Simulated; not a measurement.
# BiCl (built on the sites of a database entry of InCl), mode at q = (0, -0.5, 0) of 81.1i cm⁻¹, pattern of space group no. 14: energy from the parent against largest atomic shift, fitted and tested on a withheld row

System: BiCl (built on the sites of a database entry of InCl), mode at q = (0, -0.5, 0) of 81.1i cm⁻¹, pattern of space group no. 14, 4 Bi and 4 Cl in the cell. Cell as run: a = 3.512, b = 6.903, c = 9.887 Å, angles 109.3, 90.0, 90.0°, 8 atoms. From the study “BiCl (built on the sites of a database entry of InCl): a soft mode frozen in”.

Method: DFT PBE+D3(BJ), scalar-relativistic, plane waves, PAW. Settings shared by all rows: cutoff 420 eV, Methfessel-Paxton occupations, smearing width 0.2 eV. Each path keeps the symmetry of its pattern, so a lower phase may lie along a pattern not tried. The q mesh stands for a supercell only 7.0 Å across, so branches between the solved wavevectors are rough. Spin-orbit coupling is left out, which can matter for the heavy elements here. A phonon run warned that its eigensolver left some bands unconverged in a pass. The starting cell was built on a prototype and not taken from a measurement, so the phase need not exist.

Results; the value marked ? is withheld:

```csv
largest atomic shift (Å),energy from the parent (meV/atom)
0,0.00
0.04,?
0.08,-1.05
0.14,-3.10
0.22,-7.30
0.32,-14.32
0.45,-23.31
0.6,-28.41
```

**Question.** Choose a law, fit it, and give the withheld energy from the parent (largest atomic shift = 0.04 Å).

**Law.** Measured from the parent, where it is zero, the energy is expanded in even powers of the amplitude, as for a mode whose two signs are alike. In symbols, E = c2 u² + c4 u⁴ + c6 u⁶, with energy from the parent in meV/atom.

**Fit.** Least squares on 6 rows gives c2 = -164.271, c4 = 248.811 and c6 = -32.4927.

```csv
largest atomic shift (Å),computed,fit,computed − fit
0.08,-1.05,-1.041,-0.009
0.14,-3.10,-3.124,0.024
0.22,-7.30,-7.372,0.072
0.32,-14.32,-14.247,-0.073
0.45,-23.31,-23.332,0.022
0.6,-28.41,-28.408,-0.002
```

The quadratic term is negative, so the parent is unstable along this mode; the fit's minimum lies at u = 0.596 Å, 28.4 meV/atom down.

**Prediction.** At largest atomic shift = 0.04 Å the law predicts -0.262 meV/atom. The computed value is -0.27 meV/atom, 0.008 below the prediction. The row lies between zero, where the law vanishes, and the first fitted row, so this is an interpolation. The miss is smaller than the rms residual of the fit, 0.044.

Measured cost of this study's runs, whether or not they are used above (PBE+D3(BJ), BiCl, cutoff 420 eV), all on 4 threads of Intel Xeon Platinum 8223CL at 3.00GHz (Skylake/Cascade Lake), shared host:

| run | atoms | k-mesh | q-mesh | runs | wall time |
| --- | --- | --- | --- | --- | --- |
| SCF | 4 | 4×4×4 | – | 1 | 4.7 s |
| cell relaxation | 4 | 6×6×4 | – | 1 | 23 s |
| cell relaxation | 4 | 10×10×12 | – | 1 | 49 s |
| cell relaxation | 4 | 12×12×12 | – | 1 | 51 s |
| DFPT phonons | 4 | 12×12×12 | – | 1 | 2.1 min |
| DFPT phonons | 4 | 12×12×12 | 2×2×2 | 1 | 15 min |
| SCF | 8 | 10×6×4 | – | 16 | 12 to 15 s each |
| cell relaxation | 8 | 10×6×4 | – | 1 | 5 min |
| cell relaxation | 4 | 8×12×8 | – | 1 | 4.8 min |
| DFPT phonons | 4 | 8×12×8 | – | 1 | 1.9 min |

[Logs are printed without paths, hosts, clocks, repeated set-up lines and the standing remarks that a program may print on its own settings, such as how far it seeks lower states.]

[Hosts, paths, dates, database ids (printed as entryN), source tags and the programs' standing remarks are cut or masked in the printed files.]
